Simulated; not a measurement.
## La on Pt(100): change of the work function: A changed input: efield.amplitude = 0.1

Plane-wave DFT, PBEsol, built-in PAW.

A run with a changed input: it repeats the earlier run at 0.25 ML with efield.amplitude to 0.1; its output block differs too.

Contents of input.yaml:

```yaml
crystal:
  lattice:
    - [5.5437171646, 0.0, 0.0]
    - [0.0, 5.5437171646, 0.0]
    - [0.0, 0.0, 26.8135299019]
  atoms:
    - { symbol: Pt, position: [0.25, 0.25, 0.3356514429] }
    - { symbol: Pt, position: [0.0, 0.0, 0.4087488682] }
    - { symbol: Pt, position: [0.25, 0.25, 0.4808329977] }
    - { symbol: Pt, position: [0.0, 0.0, 0.5516645134] }
    - { symbol: Pt, position: [0.25, 0.75, 0.3356514429] }
    - { symbol: Pt, position: [0.0, 0.5, 0.4087488682] }
    - { symbol: Pt, position: [0.25, 0.75, 0.4808329977] }
    - { symbol: Pt, position: [0.0, 0.5, 0.5516645134] }
    - { symbol: Pt, position: [0.75, 0.25, 0.3356514429] }
    - { symbol: Pt, position: [0.5, 0.0, 0.4087488682] }
    - { symbol: Pt, position: [0.75, 0.25, 0.4808329977] }
    - { symbol: Pt, position: [0.5, 0.0, 0.5516645134] }
    - { symbol: Pt, position: [0.75, 0.75, 0.3356514429] }
    - { symbol: Pt, position: [0.5, 0.5, 0.4087488682] }
    - { symbol: Pt, position: [0.75, 0.75, 0.4808329977] }
    - { symbol: Pt, position: [0.5, 0.5, 0.5516645134] }
    - { symbol: La, position: [0.25, 0.25, 0.6643485571] }
kpoints:
  mp_grid: { grid: [6, 6, 1] }
hamiltonian:
  xc: pbesol
scf:
  occupations: { method: fermi_dirac, width: 0.1 }
  convergence: { dr2_threshold: 1.0e-08 }
efield:
  axis: 3
  dipole_correction: true
  ramp_position: 0.97
  ramp_width: 0.06
  amplitude: 0.1
relax:
  f_tol: 0.02
  max_steps: 60
  constraints: [{ sites: [0, 1, 4, 5, 8, 9, 12, 13] }]
output:
  bader: true
  dos: { projected: true, e_range: [-8, 4] }
  write_potential: true
  write_density: true
  volumetric_format: npy
```

On the command line:

```console
$ dft run input.yaml --threads 4 --pin off --max-ram 6144MiB --backend cpu --events-out ev --progress --plain --runs-dir out
```

Before running it: what should come out for the density of states against energy?

An odd count of 299 valence electrons without spin polarisation leaves states at the Fermi level.

The density of states has structure finer than the step of the table below, so its rows give means over 0.5 eV, whole bins alone (the curve runs from -8 to 1.98 eV). Peaks (eV: height): -4.75: 43.2, -3.52: 65.5, -3.31: 48.1, -3.19: 51.4, -2.20: 37.2, -0.03: 39.8, 0.06: 39.2.

Projected DOS per atom over height of the atomic layer and energy from the Fermi level. Layers: Pt4 Pt4 Pt4 Pt4 La from below.

The steps of the relaxation:

| step | energy less that of the first step (eV) | largest force component (eV/Å) |
| --- | --- | --- |
| 1 | 0.0000 | 3.5527 |
| 2 | -0.9444 | 3.9753 |
| 3 | -1.8737 | 4.0254 |
| 4 | -2.7146 | 3.3480 |
| 5 | -3.2773 | 1.6128 |
| 6 | -3.4023 | 0.5534 |
| 7 | -3.4602 | 0.2322 |
| 8 | -3.4736 | 0.0626 |
| 9 | -3.4745 | 0.0060 |

Forces are held to the 8 operations that the run works with; a distortion that breaks them can't arise in this run.

The atoms that moved most (Å):

| atom | dx | dy | dz | length |
| --- | --- | --- | --- | --- |
| La17 | 0.000 | 0.000 | -1.003 | 1.003 |
| Pt4 | -0.030 | -0.030 | 0.116 | 0.124 |
| Pt12 | 0.030 | -0.030 | 0.116 | 0.124 |
| Pt8 | -0.030 | 0.030 | 0.116 | 0.124 |
| Pt16 | 0.030 | 0.030 | 0.116 | 0.124 |
| Pt3 | 0.000 | 0.000 | 0.051 | 0.051 |
| Pt7 | 0.000 | 0.000 | 0.024 | 0.024 |
| Pt11 | 0.000 | 0.000 | 0.024 | 0.024 |

The relaxed structure:

```cif
data_structure
_symmetry_space_group_name_H-M 'P 1'
_symmetry_Int_Tables_number 1
_cell_length_a 5.5437
_cell_length_b 5.5437
_cell_length_c 26.8135
_cell_angle_alpha 90.000
_cell_angle_beta 90.000
_cell_angle_gamma 90.000
_cell_volume 824.05
loop_
_atom_site_label
_atom_site_type_symbol
_atom_site_fract_x
_atom_site_fract_y
_atom_site_fract_z
_atom_site_occupancy
Pt1 Pt 0.25000 0.25000 0.33565 1
Pt2 Pt 0.00000 0.00000 0.40875 1
Pt3 Pt 0.25000 0.25000 0.48274 1
Pt4 Pt 0.99450 0.99450 0.55599 1
Pt5 Pt 0.25000 0.75000 0.33565 1
Pt6 Pt 0.00000 0.50000 0.40875 1
Pt7 Pt 0.25000 0.75000 0.48171 1
Pt8 Pt 0.99450 0.50550 0.55599 1
Pt9 Pt 0.75000 0.25000 0.33565 1
Pt10 Pt 0.50000 0.00000 0.40875 1
Pt11 Pt 0.75000 0.25000 0.48171 1
Pt12 Pt 0.50550 0.99450 0.55599 1
Pt13 Pt 0.75000 0.75000 0.33565 1
Pt14 Pt 0.50000 0.50000 0.40875 1
Pt15 Pt 0.75000 0.75000 0.47997 1
Pt16 Pt 0.50550 0.50550 0.55599 1
La17 La 0.25000 0.25000 0.62695 1
```

This step gave:

```
dipole along the normal : 0.8389 e·Å
```

Table of density of states by energy, zero at the Fermi level; means over each step:

| energy (eV) | density of states (states/eV a cell) |
| --- | --- |
| -7.5 | 3.17 |
| -7.0 | 7.09 |
| -6.5 | 11.4 |
| -6.0 | 20.0 |
| -5.5 | 20.0 |
| -5.0 | 16.2 |
| -4.5 | 21.8 |
| -4.0 | 22.8 |
| -3.5 | 34.4 |
| -3.0 | 22.8 |
| -2.5 | 23.6 |
| -2.0 | 28.0 |
| -1.5 | 26.6 |
| -1.0 | 27.2 |
| -0.5 | 25.5 |
| 0.0 | 24.9 |
| 0.5 | 9.99 |
| 1.0 | 7.22 |
| 1.5 | 7.24 |

Ten even steps from '_' (0.0 states/eV) to '@' (6.0 states/eV), each cell a mean:
```
________@@
________--
________::
......__..
::--::..__
--::::....
--::::::..
--..::::..
::....--..
==..::--..
::....::__
--------__
::::::::__
::::::::__
..::..::__
........__
..::::..__
..::::..__
__..::____
__....____
__________
__________
```
Columns: height of the atomic layer (Å) from 9 to 16.8; rows upwards: energy from the Fermi level (eV) from -7.96 to 1.95.

| quantity | this run | earlier run | difference |
| --- | --- | --- | --- |
| dipole along the normal (e·Å) | 0.8389 | 0.6460 | 0.19 |

The applied field differs between the two, so the dipoles differ in any case.

Wall times in the study that this comes from, which may hold more runs than are used here (cutoff 420 eV), all on 4 threads of Arm Neoverse V2, shared host:

| run | level | formula | atoms | k-mesh | wall time |
| --- | --- | --- | --- | --- | --- |
| relaxation of atoms | PBEsol | Pt | 4 | 11×11×1 | 16 s |
| relaxation of atoms and DOS | PBEsol | LaPt16 | 17 | 6×6×1 | 7.2 min |
| SCF | PBEsol | LaPt16 | 17 | 6×6×1 | 63 s |
| SCF | PBEsol | Pt | 16 | 6×6×1 | 56 s |
| SCF | PBEsol, spin-polarised | La | 1 | 6×6×1 | 18 s |
| relaxation of atoms and DOS (altered settings) | PBEsol | LaPt16 | 17 | 6×6×1 | 7.7 min |
| relaxation of atoms (altered settings) | PBEsol | Pt | 4 | 11×11×1 | 17 s |

[Logs are printed without paths, hosts, clocks, repeated set-up lines and the standing remarks that a program may print on its own settings, such as how far it seeks lower states.]

[Hosts, paths, dates, database ids (printed as entryN), source tags and the programs' standing remarks are cut or masked in the printed files.]

[Maps of the electrostatic potential energy from the program leave out the sawtooth potential of an applied field or a dipole correction, so their vacuum need not be flat; planar profiles and work functions include it.]
